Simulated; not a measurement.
# linear Zr chain: one bond drawn out

How fast does the current decay across a gap in a linear Zr chain?

Main program and level: unnamed code; DFT revPBE, plane waves, PAW; relaxation of a chain's period, in the first sound run; inputs show where later runs differ.

### Step 1. Set-up

The cell holds 1 atom: 1 Zr. Cell: a = 7.500 Å, b = 7.500 Å, c = 3.255 Å, α = 90.0°, β = 90.0°, γ = 90.0°. Vacuum lies along a and b. The structure's axis is c.

### Step 2. Relaxation of atoms and period

Band widths follow the bond lengths, so the chain is relaxed first. The atoms and the third cell vector are free; the box across stays fixed as vacuum. Moments are seeded so that a magnetic state can form if it lies lower. A Fermi-Dirac smearing is set since the result may be a metal. The pressure printed is a third of the stress's trace over the whole box, vacuum included; only the stress along the axis is relaxed.

input.yaml

```yaml
crystal:
  lattice:
    - [7.5, 0.0, 0.0]
    - [0.0, 7.5, 0.0]
    - [0.0, 0.0, 3.255]
  atoms:
    - { symbol: Zr, position: [0.5, 0.5, 0.0], spin: 1.0 }
magnetization:
  spin_polarized: true
kpoints:
  mp_grid: { grid: [1, 1, 25] }
scf:
  occupations: { method: fermi_dirac, width: 0.05 }
hamiltonian:
  xc: revpbe
relax:
  cell: { fix: [a, b, alpha, beta, gamma] }
  max_steps: 60
```

The run is started by

```console
dft run input.yaml --threads 4 --pin off --max-ram 8192MiB --backend cpu --events-out ev --progress --plain --runs-dir out
```

Numbers of over 12 decimals in the logs are rounded to 6 here.

The log of the run:

```text
Engine: dft, x86_64-unknown-linux-gnu
Pseudopotentials: kind: paw
Pseudopotential: Zr, paw, valence charge 12, recommended cutoff 420 eV (normal), Zr.paw
Functional definition: revPBE
  parameter kappa = 1.245
  parameter beta = 0.066725
  exchange = pbe_x(kappa = kappa, mu = beta*pi^2/3)
  correlation = pbe_c(beta = beta)
Crystal: 1 atoms, lattice volume = 183.094 Å³
Basis set: ecut = 420 eV, 3587 PW (Γ), exchange–correlation on 108×108×48 points (8 copies of the dense FFT grid, shifted against one another)
Bands: 11, of which v1, the nominal top of the filled ones, is band 6 counted from 1 (5 counted from 0)
Symmetry: 16 space group operations
Space group: P4/mmm (ITA 123), of the structure as read, at distance tolerance 5.7e-5 Å
Magnetic group: BNS 123.339 (UNI 999), of the structure as read, at distance tolerance 5.7e-5 Å
k-points: 13 of 25
Non-local potential: Zr, projectors of the file, l = 0: 3, l = 1: 2, l = 2: 2, l = 3: 2
PAW form: soft (Blöchl's): semilocal exchange-correlation on the pseudo side does not see the compensation charge
PAW frozen core: Zr, regenerated for the run's functional, and the local potential with it (the file was generated under x = pbe(κ = 0.804, μ = 0.219515), c = pbe(β = 0.066725))
PAW one-centre angular grid: Zr, 590 points (default); XC on 64 Gauss nodes
Initial density: superposition of atomic densities (neutral atoms: chi_scale 0, normalization atom)
Starting moments: Σ|m| = 1 μB on 1 of 1 site
Initial wavefunctions: pseudopotential atomic-orbital guess
Functional: x = revpbe(κ = 1.245, μ = 0.219515), c = pbe(β = 0.066725)
SCF iter   1: F=—  HF=-4184.381169 eV  |F-HF|=—  |Δ(HF+E_count)|=         —  Δρ=9.25e-3 (↑9.25e-3 ↓8.97e-3)  dr2=1.23e0  dr2_m=3.76e-3  M=1.175 μB ∫|m|=1.175 μB  β_m=0.30  ethr=3.10e-3  ⟨swp⟩=4.6  Hψ=1551  notcnv=0
Mixer restart at iter 1: flushing history
preconditioner: auto → LDOS  [metal: Δε(μ)=0.009 eV  Ē_g=2.235 eV  σ=0.050 eV  W_gap=0.05  n_scr=12 (ndim 8)  ℏωp=5.5 eV  f_vac=0.510  D(μ)=6.14/eV (n_scr^D=42)]
spin=Collinear: LDOS preconditioning applied to the charge; magnetization (m = ρ↑ − ρ↓) channel mixes plain (no charge-response kernel on spin).
SCF iter   2: F=—  HF=-4184.351977 eV  |F-HF|=—  |Δ(HF+E_count)|=   2.92e-2  Δρ=6.23e-3 (↑6.23e-3 ↓6.13e-3)  dr2=5.96e-1  dr2_m=3.01e-3  M=1.232 μB ∫|m|=1.232 μB  β_m=0.58  ethr=3.10e-3  ⟨swp⟩=2.0  Hψ=595  notcnv=0
SCF iter   3: F=—  HF=-4184.290388 eV  |F-HF|=—  |Δ(HF+E_count)|=   6.16e-2  Δρ=3.31e-3 (↑3.31e-3 ↓2.94e-3)  dr2=4.41e-2  dr2_m=5.30e-3  M=1.489 μB ∫|m|=1.489 μB  β_m=0.79  ethr=3.10e-3  ⟨swp⟩=2.0  Hψ=487  notcnv=0
SCF iter   4: F=—  HF=-4184.584385 eV  |F-HF|=—  |Δ(HF+E_count)|=         —  Δρ=1.02e-2 (↑9.66e-3 ↓1.02e-2)  dr2=7.69e-2  dr2_m=1.41e-1  M=2.738 μB ∫|m|=2.738 μB  β_m=1.00  ethr=3.67e-4  ⟨swp⟩=3.2  Hψ=600  notcnv=0
Mixer restart at iter 4: flushing history
SCF iter   5: F=—  HF=-4184.551056 eV  |F-HF|=—  |Δ(HF+E_count)|=   3.33e-2  Δρ=1.64e-3 (↑1.64e-3 ↓1.36e-3)  dr2=1.41e-2  dr2_m=2.03e-3  M=2.879 μB ∫|m|=2.879 μB  β_m=0.79  ethr=4.17e-4  ⟨swp⟩=2.5  Hψ=619  notcnv=0
SCF iter   6: F=—  HF=-4184.564771 eV  |F-HF|=—  |Δ(HF+E_count)|=   1.37e-2  Δρ=8.00e-4 (↑8.00e-4 ↓5.83e-4)  dr2=2.56e-3  dr2_m=4.42e-4  M=2.931 μB ∫|m|=2.931 μB  β_m=0.90  ethr=1.17e-4  ⟨swp⟩=2.7  Hψ=599  notcnv=0  defer=1
SCF iter   7: F=—  HF=-4184.570393 eV  |F-HF|=—  |Δ(HF+E_count)|=   5.62e-3  Δρ=4.62e-4 (↑4.62e-4 ↓2.28e-4)  dr2=5.39e-4  dr2_m=1.10e-4  M=2.952 μB ∫|m|=2.952 μB  β_m=0.95  ethr=2.14e-5  ⟨swp⟩=2.6  Hψ=540  notcnv=0  defer=2
SCF iter   8: F=—  HF=-4184.571461 eV  |F-HF|=—  |Δ(HF+E_count)|=   1.07e-3  Δρ=3.76e-4 (↑3.76e-4 ↓7.00e-5)  dr2=1.13e-4  dr2_m=6.85e-5  M=2.957 μB ∫|m|=2.957 μB  β_m=0.97  ethr=4.49e-6  ⟨swp⟩=2.0  Hψ=512  notcnv=0  defer=2
SCF iter   9: F=—  HF=-4184.571969 eV  |F-HF|=—  |Δ(HF+E_count)|=   5.08e-4  Δρ=2.85e-4 (↑2.85e-4 ↓7.02e-5)  dr2=1.15e-4  dr2_m=3.96e-5  M=2.956 μB ∫|m|=2.956 μB  β_m=0.99  ethr=9.44e-7  ⟨swp⟩=2.2  Hψ=585  notcnv=0  defer=2
SCF iter  10: F=—  HF=-4184.572216 eV  |F-HF|=—  |Δ(HF+E_count)|=   2.47e-4  Δρ=1.59e-4 (↑1.59e-4 ↓3.57e-5)  dr2=2.65e-5  dr2_m=1.11e-5  M=2.956 μB ∫|m|=2.956 μB  β_m=0.68  ethr=9.44e-7  ⟨swp⟩=2.0  Hψ=462  notcnv=0  defer=2
SCF iter  11: F=—  HF=-4184.572359 eV  |F-HF|=—  |Δ(HF+E_count)|=   1.43e-4  Δρ=4.99e-5 (↑4.99e-5 ↓1.65e-5)  dr2=1.16e-5  dr2_m=1.11e-6  M=2.957 μB ∫|m|=2.957 μB  β_m=0.85  ethr=2.21e-7  ⟨swp⟩=2.6  Hψ=499  notcnv=0  defer=2
SCF iter  12: F=—  HF=-4184.572365 eV  |F-HF|=—  |Δ(HF+E_count)|=   5.67e-6  Δρ=1.56e-5 (↑1.56e-5 ↓7.27e-6)  dr2=3.37e-7  dr2_m=1.36e-7  M=2.957 μB ∫|m|=2.957 μB  β_m=0.93  ethr=9.71e-8  ⟨swp⟩=2.1  Hψ=371  notcnv=0  defer=2
SCF iter  13: F=—  HF=-4184.572366 eV  |F-HF|=—  |Δ(HF+E_count)|=   1.12e-6  Δρ=1.24e-5 (↑1.24e-5 ↓1.53e-6)  dr2=1.46e-7  dr2_m=6.57e-8  M=2.957 μB ∫|m|=2.957 μB  β_m=0.95  ethr=2.81e-9  ⟨swp⟩=2.8  Hψ=535  notcnv=0  defer=2
SCF iter  14: F=—  HF=-4184.572367 eV  |F-HF|=—  |Δ(HF+E_count)|=   6.20e-7  Δρ=1.77e-6 (↑1.77e-6 ↓3.81e-7)  dr2=5.87e-9  dr2_m=1.30e-9  M=2.957 μB ∫|m|=2.957 μB  β_m=0.98  ethr=1.22e-9  ⟨swp⟩=2.4  Hψ=475  notcnv=0  defer=2
SCF iter  15: F=-4184.572367 eV  HF=-4184.572367 eV  |F-HF|=2.42e-10  |Δ(HF+E_count)|=   9.61e-9  Δρ=6.86e-7 (↑6.86e-7 ↓9.21e-8)  dr2=5.17e-10  dr2_m=1.93e-10  M=2.957 μB ∫|m|=2.957 μB  ethr=4.89e-11  ⟨swp⟩=1.7  Hψ=929  notcnv=0
SCF 1 converged in 15 iterations: F = -4184.572367 eV  dr2 = 5.17e-10
  greatest PAW one-centre occupation: 0.997 electrons in one spin orbital (limit 2), on the Zr atom at site 0 (counted from 0), in its partial waves of l = 0
relax step   1: F+E_penalty+E_count = -4184.57236669 eV  Δ(F+E_penalty+E_count) = +0.000e0 eV  max|allowed force component| = 0.000e0 eV/Å  Δτ_max = 0.0000 Å  P = -1.102 GPa  Ω = 183.094 Å³  fix = [a, b, alpha, beta, gamma]  reactions: a -0.294, b -0.294 GPa  (15 SCF iters, dr2 threshold 1.00e-7 eV, accepted)
Crystal: 1 atoms, lattice volume = 174.976 Å³
Basis set: ecut = 420 eV, 3435 PW (Γ), exchange–correlation on 108×108×48 points (8 copies of the dense FFT grid, shifted against one another)
Initial density: handed on by an earlier stage of this run
Starting moments: Σ|m| = 1 μB on 1 of 1 site; this step starts from the density that it was given
Initial wavefunctions: those handed on with the density
iter 1 solved again at ethr=9.99e-5 eV; its pass at ethr=3.10e-3 eV (dr2=1.20e-2 eV) is discarded
[...]
SCF iter  63: F=—  HF=-4184.842973 eV  |F-HF|=—  |Δ(HF+E_count)|=   7.79e-7  Δρ=2.64e-6 (↑2.06e-6 ↓2.64e-6)  dr2=3.89e-8  dr2_m=3.85e-9  M=0.808 μB ∫|m|=0.808 μB  ethr=8.33e-10  ⟨swp⟩=3.1  Hψ=1087  notcnv=0
SCF iter  64: F=-4184.842973 eV  HF=-4184.842973 eV  |F-HF|=3.28e-9  |Δ(HF+E_count)|=   2.42e-8  Δρ=8.46e-7 (↑8.46e-7 ↓7.72e-7)  dr2=4.45e-9  dr2_m=1.62e-10  M=0.808 μB ∫|m|=0.808 μB  ethr=3.25e-10  ⟨swp⟩=2.1  Hψ=923  notcnv=0
SCF iter  65: F=-4184.842973 eV  HF=-4184.842973 eV  |F-HF|=3.28e-9  |Δ(HF+E_count)|=  1.82e-12  Δρ=8.47e-7 (↑8.47e-7 ↓7.73e-7)  dr2=4.45e-9  dr2_m=1.62e-10  M=0.808 μB ∫|m|=0.808 μB  ethr=3.71e-11  ⟨swp⟩=1.8  Hψ=913  notcnv=0
SCF 3 converged in 65 iterations: F = -4184.842973 eV  dr2 = 4.45e-9
  greatest PAW one-centre occupation: 0.996 electrons in one spin orbital (limit 2), on the Zr atom at site 0 (counted from 0), in its partial waves of l = 0
relax step   3: F+E_penalty+E_count = -4184.84297292 eV  Δ(F+E_penalty+E_count) = -1.469e-1 eV  max|allowed force component| = 0.000e0 eV/Å  Δτ_max = 0.0000 Å  P = -1.641 GPa  Ω = 166.050 Å³  energy of the carried Pulay correction = +2.386e-4 eV  fix = [a, b, alpha, beta, gamma]  reactions: a -0.405, b -0.405 GPa  (65 SCF iters, dr2 threshold 1.00e-7 eV, accepted)
[...]
relax step   4: F+E_penalty+E_count = -4185.05358902 eV  Δ(F+E_penalty+E_count) = -2.106e-1 eV  max|allowed force component| = 0.000e0 eV/Å  Δτ_max = 0.0000 Å  P = -1.387 GPa  Ω = 157.124 Å³  energy of the carried Pulay correction = +3.724e-4 eV  fix = [a, b, alpha, beta, gamma]  reactions: a -0.432, b -0.432 GPa  (10 SCF iters, dr2 threshold 1.00e-7 eV, accepted)
[...]
relax step   5: F+E_penalty+E_count = -4185.19011012 eV  Δ(F+E_penalty+E_count) = -1.365e-1 eV  max|allowed force component| = 0.000e0 eV/Å  Δτ_max = 0.0000 Å  P = -0.748 GPa  Ω = 148.199 Å³  energy of the carried Pulay correction = +5.130e-4 eV  fix = [a, b, alpha, beta, gamma]  reactions: a -0.451, b -0.451 GPa  (9 SCF iters, dr2 threshold 1.00e-7 eV, accepted)
[...]
relax step   6: F+E_penalty+E_count = -4185.20320009 eV  Δ(F+E_penalty+E_count) = -1.309e-2 eV  max|allowed force component| = 0.000e0 eV/Å  Δτ_max = 0.0000 Å  P = -0.059 GPa  Ω = 142.087 Å³  energy of the carried Pulay correction = +6.135e-4 eV  fix = [a, b, alpha, beta, gamma]  reactions: a -0.455, b -0.455 GPa  (10 SCF iters, dr2 threshold 1.00e-7 eV, accepted)
[...]
relax step   7: F+E_penalty+E_count = -4185.20769466 eV  Δ(F+E_penalty+E_count) = -4.495e-3 eV  max|allowed force component| = 0.000e0 eV/Å  Δτ_max = 0.0000 Å  P = -0.298 GPa  Ω = 144.043 Å³  energy of the carried Pulay correction = +5.809e-4 eV  fix = [a, b, alpha, beta, gamma]  reactions: a -0.457, b -0.457 GPa  (9 SCF iters, dr2 threshold 1.00e-7 eV, accepted)
Basis set: ecut = 420 eV, 2817 PW (Γ), exchange–correlation on 108×108×36 points (8 copies of the dense FFT grid, shifted against one another)
Initial wavefunctions: pseudopotential atomic-orbital guess (no wavefunctions were taken with the density)
iter 1 solved again at ethr=9.69e-8 eV; its pass at ethr=3.10e-3 eV (dr2=1.16e-5 eV) is discarded
SCF iter   1: F=—  HF=-4185.207430 eV  |F-HF|=—  |Δ(HF+E_count)|=         —  Δρ=2.82e-5 (↑2.82e-5 ↓2.44e-5)  dr2=3.44e-7  dr2_m=2.23e-8  M=0.515 μB ∫|m|=0.515 μB  β_m=0.65  ethr=9.69e-8  ⟨swp⟩=3.7  Hψ=2555  notcnv=0
preconditioner: auto → LDOS  [metal: Δε(μ)=0.024 eV  Ē_g=3.227 eV  σ=0.050 eV  W_gap=0.12  n_scr=8 (ndim 8)  ℏωp=6.2 eV  f_vac=0.536  D(μ)=2.34/eV (n_scr^D=12)]
spin=Collinear: LDOS preconditioning applied to the charge; magnetization (m = ρ↑ − ρ↓) channel mixes plain (no charge-response kernel on spin).
SCF iter   2: F=—  HF=-4185.207431 eV  |F-HF|=—  |Δ(HF+E_count)|=   1.13e-6  Δρ=9.87e-6 (↑9.87e-6 ↓8.47e-6)  dr2=4.08e-8  dr2_m=3.35e-9  M=0.515 μB ∫|m|=0.515 μB  β_m=0.64  ethr=2.87e-9  ⟨swp⟩=2.5  Hψ=450  notcnv=0
SCF iter   3: F=—  HF=-4185.207431 eV  |F-HF|=—  |Δ(HF+E_count)|=   1.75e-7  Δρ=7.22e-7 (↑7.22e-7 ↓7.17e-7)  dr2=9.82e-10  dr2_m=1.07e-10  M=0.515 μB ∫|m|=0.515 μB  β_m=0.72  ethr=3.40e-10  ⟨swp⟩=2.2  Hψ=418  notcnv=0
SCF iter   4: F=—  HF=-4185.207431 eV  |F-HF|=—  |Δ(HF+E_count)|=   1.05e-9  Δρ=1.81e-7 (↑1.81e-7 ↓1.60e-7)  dr2=6.96e-11  dr2_m=2.11e-11  M=0.515 μB ∫|m|=0.515 μB  β_m=0.86  ethr=8.19e-12  ⟨swp⟩=2.5  Hψ=451  notcnv=0
SCF iter   5: F=—  HF=-4185.207431 eV  |F-HF|=—  |Δ(HF+E_count)|=  2.03e-10  Δρ=9.99e-8 (↑9.99e-8 ↓3.59e-8)  dr2=1.13e-11  dr2_m=4.24e-12  M=0.515 μB ∫|m|=0.515 μB  β_m=0.93  ethr=1.00e-12  ⟨swp⟩=2.5  Hψ=434  notcnv=0
SCF iter   6: F=-4185.207431 eV  HF=-4185.207431 eV  |F-HF|=0.00e0  |Δ(HF+E_count)|=  5.28e-11  Δρ=5.74e-8 (↑5.74e-8 ↓1.56e-8)  dr2=7.37e-12  dr2_m=1.07e-12  M=0.515 μB ∫|m|=0.515 μB  ethr=1.00e-12  ⟨swp⟩=4.0  Hψ=1224  notcnv=0
SCF 8 converged in 6 iterations: F = -4185.207431 eV  dr2 = 7.37e-12
relax step   8: F+E_penalty+E_count = -4185.20743107 eV  Δ(F+E_penalty+E_count) = +2.636e-4 eV  max|allowed force component| = 0.000e0 eV/Å  Δτ_max = 0.0000 Å  P = -0.299 GPa  Ω = 144.043 Å³  fix = [a, b, alpha, beta, gamma]  reactions: a -0.458, b -0.458 GPa  stress off target by 1.91e-2 GPa on what of the cell is left free  SCF on the basis re-selected at this cell (its energy is not comparable with the rows above)  (6 SCF iters)
basis re-selected at this cell: Δ(F+E_penalty+E_count) = +2.636e-4 eV, ΔP = -0.001 GPa vs the last step (what re-selecting the basis moved, of the pressure what is left beyond the Pulay correction that the steps carried, after the strain that the cell walked since its last selection, with what the two solves' SCF thresholds leave and, on support functions, any second-order correction that the steps lacked; it is no measure of the basis error at this ecutwfc). The dense FFT grid was sized anew with the basis: this SCF ran on 54×54×18 points, the steps before it on 54×54×24, so part of this shift can come from that change (see relax.cell in the input reference). [rest of the remark cut]
SCF converged after 6 iterations
Magnetization: 0.5147 μB (6.2574 up, 5.7426 down)
Absolute magnetization: 0.5149 μB (∫|ρ↑−ρ↓|, with the PAW one-centre terms)
Spin contamination: 0.0017 ħ² per cell (⟨S²⟩ above its minimum at these occupations)
Per-site moments (μB) at R_I (Å): [(0.221631, 1.056312)]
Free energy (F): -4185.207431 eV
Harris-Foulkes:  -4185.207431 eV  (|F-HF|=0.00e0)
Internal energy: -4185.187603 eV  (E = F + TS)
E sigma→0 (E₀):  -4185.197517 eV
Entropy (-TS):   -0.019828 eV (-19.828 meV/atom)
Fermi energy:    -0.514425 eV
--- Per-component energies (eV) ---
  E_band       = -271.899315
  E_kinetic    = 331.891170
  E_local      = -1974.494555  (includes V_loc(G=0)·N_el)
  E_nonlocal   = 83.350044
  E_hartree    = 777.624236
  E_xc         = -158.842893
  E_vxc        = -186.721786  (∫ρ·V_xc dr)
  E_paw        = -2959.741009  (= ΣΔE_a)
  E_vpaw       = -81.172576  (= ΣTr[D̂ρ^β])
  E_aug_tail   = 0.000027  (compensation charges beyond the density's cutoff)
  E_ewald      = -284.918740
  E_core_change = -0.055881  (= ΣΔE_core)
  E_smearing   = -0.019828  (= −TS)
  E_closure    = -0.000000  (closes the sum)
  Σ components = -4185.207431   (vs F -4185.207431, Δ=0.00e0)
--- Forces (eV/Å), atoms counted from 1 ---
  atom   1  Zr     0.00000000    -0.00000000     0.00000000
  max |Σ_I F_I| component: 6.31e-30 eV/Å
--- Stress (GPa, compression-positive) ---
       -0.457683       0.000000       0.000000
        0.000000      -0.457683       0.000000
        0.000000       0.000000       0.019103
  P = ⅓ Tr σ = -0.2988 GPa (-2.988 kbar)
--- Relaxed structure (7 steps of the walk, 7 accepted, 1 SCFs on fresh bases) ---
  F+E_penalty+E_count = -4185.20743107 eV   max|allowed force component| = 0.000e0 eV/Å   (the final SCF, on the basis selected at the relaxed cell)
  cell:  # Å, volume = 144.0426 Å³
    - [7.5, 0.0, 0.0]
    - [0.0, 7.5, 0.0]
    - [0.0, 0.0, 2.560757]
  atoms:
    - { symbol: Zr, position: [0.5, 0.5, 0.0] }
```

Run time: 25 s. Hardware: 4 threads of Intel Xeon Platinum 8259CL at 2.50GHz (Skylake/Cascade Lake), shared host; peak memory 0.54 GiB.

The steps of the relaxation:

```csv
step,energy less that of the first step (eV),largest force component (eV/Å),pressure (GPa),volume (Å³)
1,0.0000,0.0000,-1.10,183.09
2,-0.1237,0.0000,-0.89,174.98
3,-0.2706,0.0000,-1.64,166.05
4,-0.4812,0.0000,-1.39,157.12
5,-0.6177,0.0000,-0.75,148.20
6,-0.6308,0.0000,-0.06,142.09
7,-0.6353,0.0000,-0.30,144.04
8*,-0.6351,0.0000,-0.30,144.04
```

Relaxation steps marked * repeat the geometry before them on a plane-wave basis chosen anew for their cell, so energy and pressure can jump there.

| cell as run | before | after | change |
| --- | --- | --- | --- |
| c (Å) | 3.255 | 2.561 | -21.3 % |

Final coordinates:

```xyz
1
Lattice="7.5000 0.0000 0.0000 0.0000 7.5000 0.0000 0.0000 0.0000 2.5608" Properties=species:S:1:pos:R:3
Zr    3.7500    3.7500    0.0000
```

This step gave:

* energy at zero smearing: -4185.1975 eV
* total moment: 0.5147 μB
* absolute moment: 0.5149 μB
* cell length along the wire: 2.561 Å

Site moment by atom:

```
atom  site moment (μB)
 Zr1             0.222
```

The cell's length comes to 2.561 Å with an absolute moment of 0.51 μB a cell. That is -21 % against the start, more than a small adjustment.

The cell shrank by 21.3 % in its periodic edges.

[end of part 1 of 5]

[Logs are printed without paths, hosts, clocks, repeated set-up lines and the standing remarks that a program may print on its own settings, such as how far it seeks lower states.]

[Hosts, paths, dates, database ids (printed as entryN), source tags and the programs' standing remarks are cut or masked in the printed files.]
